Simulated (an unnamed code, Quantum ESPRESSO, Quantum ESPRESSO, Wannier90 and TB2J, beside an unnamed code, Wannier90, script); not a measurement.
# 1 ML V on Pt(001), 1 substrate layers: exchange couplings from Wannier functions

Aim: the exchange couplings of 1 ML V on Pt(001), 1 substrate layers from a Wannier model by TB2J, checked against a sum over the plane-wave states themselves.

Calculated with Quantum ESPRESSO, Wannier90 and TB2J, beside the unnamed code; PBE, plane waves, collinear spins.

### Step 1. The starting structure

The cell holds 2 atoms: 1 Pt and 1 V. Its edges and angles: a = 2.773 Å, b = 2.773 Å, c = 15.894 Å, α = 90.0°, β = 90.0°, γ = 90.0°. pseudomorphic film on a typed substrate lattice, hard-sphere layer spacings, unrelaxed, 14 A of vacuum. Vacuum lies along c.

 

### Step 2. Collinear state

Isotropic couplings come from the two spin channels of a collinear state, so this run has no spin–orbit coupling. It also sets the energy scale for the windows.

Starting order: parallel moments.

The input, scf.in:

```
&control
  calculation = 'scf', prefix = 'w', outdir = './tmp', pseudo_dir = './pseudo'
/
&system
  ibrav = 0, nat = 2, ntyp = 2
  ecutwfc = 71
  occupations = 'smearing', smearing = 'gauss', degauss = 0.009996
  nbnd = 29
  nspin = 2
  starting_magnetization(1) = 0.050
  starting_magnetization(2) = 0.173
/
&electrons
  conv_thr = 1e-09, mixing_beta = 0.4, mixing_mode = 'plain', electron_maxstep = 100
/
CELL_PARAMETERS angstrom
 2.77313100 0.00000000 0.00000000
 0.00000000 2.77313100 0.00000000
 0.00000000 0.00000000 15.89447400
ATOMIC_SPECIES
 Pt 1.0 Pt.upf
 V 1.0 V.upf
ATOMIC_POSITIONS crystal
 Pt 0.00000000 0.00000000 0.44040500
 V 0.50000000 0.50000000 0.55959500
K_POINTS automatic
 6 6 1 0 0 0
```

Launch:

```bash
$ OMP_NUM_THREADS=1 mpirun -n 2 pw.x -nk 2 -in scf.in > scf.out
```

What it wrote:

```text
[excerpt: banner, timings and solver notes left out]
Program PWSCF v.7.5 starts
     bravais-lattice index     =            0
     lattice parameter (alat)  =       5.2405  a.u.
     unit-cell volume          =     824.8662 (a.u.)^3
     number of atoms/cell      =            2
     number of atomic types    =            2
     number of electrons       =        31.00
     number of Kohn-Sham states=           29
     kinetic-energy cutoff     =      71.0000  Ry
     charge density cutoff     =     284.0000  Ry
     scf convergence threshold =      1.0E-09
     mixing beta               =       0.4000
     number of iterations used =            8  plain     mixing
     Exchange-correlation= PBE
                           (   1   4   3   4   0   0   0)
     celldm(1)=   5.240458  celldm(2)=   0.000000  celldm(3)=   0.000000
     celldm(4)=   0.000000  celldm(5)=   0.000000  celldm(6)=   0.000000
     crystal axes: (cart. coord. in units of alat)
               a(1) = (   1.000000   0.000000   0.000000 )
               a(2) = (   0.000000   1.000000   0.000000 )
               a(3) = (   0.000000   0.000000   5.731599 )
     reciprocal axes: (cart. coord. in units 2 pi/alat)
               b(1) = (  1.000000  0.000000  0.000000 )
               b(2) = (  0.000000  1.000000  0.000000 )
               b(3) = (  0.000000  0.000000  0.174471 )
     PseudoPot. # 1 for Pt read from file:
     ./pseudo/Pt.upf
     Pseudo is Norm-conserving + core correction, Zval = 18.0
     Generated using ONCVPSP code by D. R. Hamann
     PseudoPot. # 2 for V  read from file:
     ./pseudo/V.upf
     Pseudo is Norm-conserving + core correction, Zval = 13.0
     Generated using ONCVPSP code by D. R. Hamann
     atomic species   valence    mass     pseudopotential
     Pt               18.00     1.00000     Pt( 1.00)
     V                13.00     1.00000     V ( 1.00)
     Starting magnetic structure
     atomic species   magnetization
     Pt              0.050
     V               0.173
      8 Sym. Ops. (no inversion) found
   Cartesian axes
     site n.     atom                  positions (alat units)
         1        Pt     tau(   1) = (   0.0000000   0.0000000   2.5242247  )
         2        V      tau(   2) = (   0.5000000   0.5000000   3.2073740  )
     number of k points=    10  Gaussian smearing, width (Ry)=  0.0100
[... cut ...]
          k = 0.1667-0.5000 0.0000 (  8356 PWs)   bands (ev):
   -96.8916 -62.1827 -51.1802 -50.9800 -50.9686 -36.2304 -35.9839 -35.9565
    -2.9532  -2.8440  -1.9732  -1.5654  -0.8337   1.5965   1.6369   2.1635
     2.2462   3.1786   4.3649   5.2497   6.2371   7.3843   9.6953  10.5227
    11.3032  11.3222  11.5710  12.0388  13.8410
          k = 0.3333 0.3333 0.0000 (  8354 PWs)   bands (ev):
   -96.8889 -62.1731 -51.1085 -51.1061 -50.9629 -36.1312 -36.1256 -35.9755
    -3.0388  -2.3756  -2.1915  -1.6946  -0.2843   0.3962   1.4255   2.6586
     2.9686   3.3027   3.4735   5.9318   8.7026   9.2082  10.1568  10.4848
    11.8966  12.5384  12.5623  12.8568  13.0710
          k = 0.3333-0.5000 0.0000 (  8358 PWs)   bands (ev):
   -96.8861 -62.1633 -51.1676 -51.1014 -50.9571 -36.2090 -36.1185 -35.9668
    -3.3260  -2.6520  -2.2589  -1.7331   0.0675   1.4655   2.2441   2.3762
     3.3250   3.5883   5.2480   6.0831   8.1068   8.8795  10.9348  11.6973
    12.4723  12.8041  13.0959  13.2682  13.2967
          k =-0.5000-0.5000 0.0000 (  8340 PWs)   bands (ev):
   -96.8834 -62.1536 -51.1614 -51.1614 -50.9511 -36.1983 -36.1983 -35.9583
    -3.7921  -2.5825  -2.5825  -1.9049   1.4685   2.1396   2.1396   2.2182
     3.6692   4.9794   6.0148   6.0148   9.4698  10.7493  10.7493  11.6571
    12.1055  12.3740  12.8457  14.0565  14.5141
     the Fermi energy is     1.3929 ev
!    total energy              =    -408.68667410 Ry
     estimated scf accuracy    <          4.3E-10 Ry
     smearing contrib. (-TS)   =      -0.00361426 Ry
     internal energy E=F+TS    =    -408.68305984 Ry
     The total energy is F=E-TS. E is the sum of the following terms:
     one-electron contribution =   -1453.71469635 Ry
     hartree contribution      =     723.44169328 Ry
     xc contribution           =     -70.23471596 Ry
     ewald contribution        =     391.82465919 Ry
     total magnetization       =     1.96 Bohr mag/cell
     absolute magnetization    =     2.02 Bohr mag/cell
     convergence has been achieved in  25 iterations
     XML data file, charge density, pseudopotentials, collected wavefunctions
     Called by init_run:
     Called by electrons:
     Called by c_bands:
     Called by *egterg:
     Called by h_psi:
                                        0.00s GPU  (     880 calls)
     General routines
     Parallel routines
=------------------------------------------------------------------------------=
   JOB DONE.
=------------------------------------------------------------------------------=
=------------------------------------------------------------------------------=
   JOB DONE.
=------------------------------------------------------------------------------=
```

It took 68 s on 2 MPI ranks of Arm Neoverse V2, shared host; 2.3 min of CPU time.

Numbers from this step:

* Fermi energy: 1.393 eV
* magnetization: 1.96 μB
* absolute magnetization: 2.02 μB

Spin moment in the sphere by atom:

| atom | spin moment in the sphere (μB) |
| --- | --- |
| Pt1 | 0.03 |
| V2 | 1.58 |

The run ends ferromagnetic; some typed moments changed sign, turned or fell under 0.15 μB.

### Step 3. States on the Wannier mesh

This interface needs every point of a uniform mesh, without symmetry, and many empty states for the outer window.

The input, nscf.in:

```
&control
  calculation = 'nscf', prefix = 'w', outdir = './tmp', pseudo_dir = './pseudo', verbosity = 'low'
/
&system
  ibrav = 0, nat = 2, ntyp = 2
  ecutwfc = 71
  occupations = 'smearing', smearing = 'gauss', degauss = 0.009996
  nbnd = 89
  nspin = 2
  starting_magnetization(1) = 0.050
  starting_magnetization(2) = 0.173
  nosym = .true., noinv = .true.
/
&electrons
  conv_thr = 1e-09, mixing_beta = 0.4, mixing_mode = 'plain', electron_maxstep = 100, diago_full_acc = .true.
/
CELL_PARAMETERS angstrom
 2.77313100 0.00000000 0.00000000
 0.00000000 2.77313100 0.00000000
 0.00000000 0.00000000 15.89447400
ATOMIC_SPECIES
 Pt 1.0 Pt.upf
 V 1.0 V.upf
ATOMIC_POSITIONS crystal
 Pt 0.00000000 0.00000000 0.44040500
 V 0.50000000 0.50000000 0.55959500
K_POINTS crystal
25
 0.0000000000 0.0000000000 0.0000000000 0.04000000
 0.0000000000 0.2000000000 0.0000000000 0.04000000
 0.0000000000 0.4000000000 0.0000000000 0.04000000
 ... (the rest of the uniform mesh)
```

Launch:

```bash
$ OMP_NUM_THREADS=1 mpirun -n 2 pw.x -nk 2 -in nscf.in > nscf.out
```

What it wrote:

```text
[excerpt: banner, timings and solver notes left out]
[banner, memory and clock lines left out]
     bravais-lattice index     =            0
     lattice parameter (alat)  =       5.2405  a.u.
     unit-cell volume          =     824.8662 (a.u.)^3
     number of atoms/cell      =            2
     number of atomic types    =            2
     number of electrons       =        31.00
     number of Kohn-Sham states=           89
     kinetic-energy cutoff     =      71.0000  Ry
     charge density cutoff     =     284.0000  Ry
[...]
29.9739  30.4014  30.6387  30.8644  30.9484  31.6005  32.2229  32.2413
    32.4472  32.8288  33.5912  33.7416  34.5029  34.6482  34.9495  35.1038
    35.3793  35.5551  35.8586  36.0772  36.3838  36.7678  37.1152  37.2546
    37.5504  38.1417  38.5181  38.8190  38.8326  39.8695  40.0704  40.4954
    41.0823
     the Fermi energy is     1.3680 ev
     (compare with:     1.3929 eV, computed in scf)
     XML data file, pseudopotentials, collected wavefunctions
                                        0.00s GPU  (    1194 calls)
                                        0.00s GPU  (    1194 calls)
```

Run time: 4.4 min. Hardware: 2 MPI ranks.

### Step 4. The interface to Wannier90, spin up

Overlaps and projections are written for Wannier90; the same call with spin_component = 'down' serves the other channel.

The input, pw2wan.in:

```
&inputpp
  outdir = './tmp', prefix = 'w', seedname = 'w_up'
  write_mmn = .true., write_amn = .true., spin_component = 'up'
/
```

Launch:

```bash
$ OMP_NUM_THREADS=1 mpirun -n 2 pw2wannier90.x -in pw2wan.in > pw2wannier90_up.out
```

What it wrote:

```text
[excerpt: banner, timings and solver notes left out]
[banner, memory and clock lines left out]
     Reading nscf_save data
     ./tmp/w.save/
     IMPORTANT: XC functional enforced from input :
     Exchange-correlation= PBE
                           (   1   4   3   4   0   0   0)
     Any further DFT definition will be discarded
     Please, verify this is what you really want
     Reading collected, re-writing distributed wavefunctions
      Spin CASE ( up )
  Wannier mode is: standalone
  -----------------
  *** Reading nnkp
  -----------------
[...]
[... cut ...]
    0.500000    0.500000    3.207345  2  4  1    1.000000
    0.500000    0.500000    3.207345  2  5  1    1.000000
  Reading data about k-point neighbours
  All neighbours are found
  Opening pp-files
  *** Compute  A projections
  Number of local k points =       50
  AMN calculated
  ---------------
  *** Compute  M
  ---------------
  Number of local k points =       50
  MMN calculated
  *** Orbital terms are not computed
  *** SHC terms are not computed
  ----------------
  *** Write bands
  ----------------
  *** Plot info is not printed
  *** Parity info is not printed
  ------------
  *** Stop pp
  ------------
     Internal routines:
     Internal routines:
```

Elapsed: 27 s, on 2 MPI ranks.

### Step 5. Subspace and localisation, spin up

Wannier90 first disentangles the subspace, then fixes the gauge.

The input, w_up.win:

```
num_wann = 18
num_bands = 81
exclude_bands = 1-8
dis_win_max = 39.85
dis_froz_max = 4.39
dis_num_iter = 200
dis_conv_tol = 1e-7
dis_mix_ratio = 0.8
num_iter = 100
conv_tol = 1e-6
conv_window = 4
num_print_cycles = 50
guiding_centres = true
write_hr = true
write_xyz = true
begin projections
f=0.000000,0.000000,0.440405:s;p;d
f=0.500000,0.500000,0.559595:s;p;d
end projections
begin unit_cell_cart
ang
 2.77313100 0.00000000 0.00000000
 0.00000000 2.77313100 0.00000000
 0.00000000 0.00000000 15.89447400
end unit_cell_cart
begin atoms_frac
Pt 0.00000000 0.00000000 0.44040500
V 0.50000000 0.50000000 0.55959500
end atoms_frac
mp_grid = 5 5 1
begin kpoints
 0.0000000000 0.0000000000 0.0000000000
 0.0000000000 0.2000000000 0.0000000000
 0.0000000000 0.4000000000 0.0000000000
 ... (the rest of the uniform mesh)
end kpoints
```

Launch:

```bash
$ OMP_NUM_THREADS=1 mpirun -n 2 wannier90.x w_up > wannier90_up.out
```

What it wrote:

```text
[excerpt: banners, tables of k-points and intermediate centres left out]
                                    SYSTEM
                                    ------
                              Lattice Vectors (Ang)
                    a_1     2.773131   0.000000   0.000000
                    a_2     0.000000   2.773131   0.000000
                    a_3     0.000000   0.000000  15.894474
                   Unit Cell Volume:     122.23257  (Ang^3)
                        Reciprocal-Space Vectors (Ang^-1)
                    b_1     2.265737   0.000000   0.000000
[...]
 All done: wannier90 exiting
```

Wannier90's subspace iteration was stopped at its cap, which is common practice; the check of the interpolation is the first test of the model.

Read from the output:

```
gauge-invariant spread : 14.77 Å²
diagonal spread        : 0.02203 Å²
off-diagonal spread    : 4.454 Å²
total spread           : 19.25 Å²
```

Interpolated by postw90 (geninterp) along a path through the zone, the model misses the run's bands near the Fermi energy by 15 meV r.m.s. (72 meV at most).

### Step 6. Wannier90, spin down

w_dn.win is the same file as w_up.win; the overlaps are those of the other spin channel.

Launch:

```bash
$ OMP_NUM_THREADS=1 mpirun -n 2 wannier90.x w_dn > wannier90_dn.out
```

What it wrote:

```text
[excerpt: banners, tables of k-points and intermediate centres left out]
                                    SYSTEM
                                    ------
                              Lattice Vectors (Ang)
                    a_1     2.773131   0.000000   0.000000
                    a_2     0.000000   2.773131   0.000000
                    a_3     0.000000   0.000000  15.894474
                   Unit Cell Volume:     122.23257  (Ang^3)
                        Reciprocal-Space Vectors (Ang^-1)
                    b_1     2.265737   0.000000   0.000000
[...]
 All done: wannier90 exiting
```

Wannier90's subspace iteration was stopped at its cap, which is common practice; the check of the interpolation is the first test of the model.

Read from the output:

| Item | Value |
| --- | --- |
| gauge-invariant spread | 15.16 Å² |
| diagonal spread | 0.02834 Å² |
| off-diagonal spread | 4.892 Å² |
| total spread | 20.08 Å² |

Interpolated by postw90 (geninterp) along a path through the zone, the model misses the run's bands near the Fermi energy by 13 meV r.m.s. (49 meV at most).

(Continued in part 2 of 2.)

[Logs and program files are shortened in this print: banners, set-up blocks, solver, clock and traceback lines can be left out without a mark of their own.]

[Logs are printed without paths, hosts, clocks, repeated set-up lines and the standing remarks that a program may print on its own settings, such as how far it seeks lower states.]

[Hosts, paths, dates, database ids (printed as entryN), source tags and the programs' standing remarks are cut or masked in the printed files.]

[Where a cell is said to come from a database of computed structures, the database is the Materials Project.]

[Lattice constants of own cells that a recipe calls measured were typed without a cited source.]
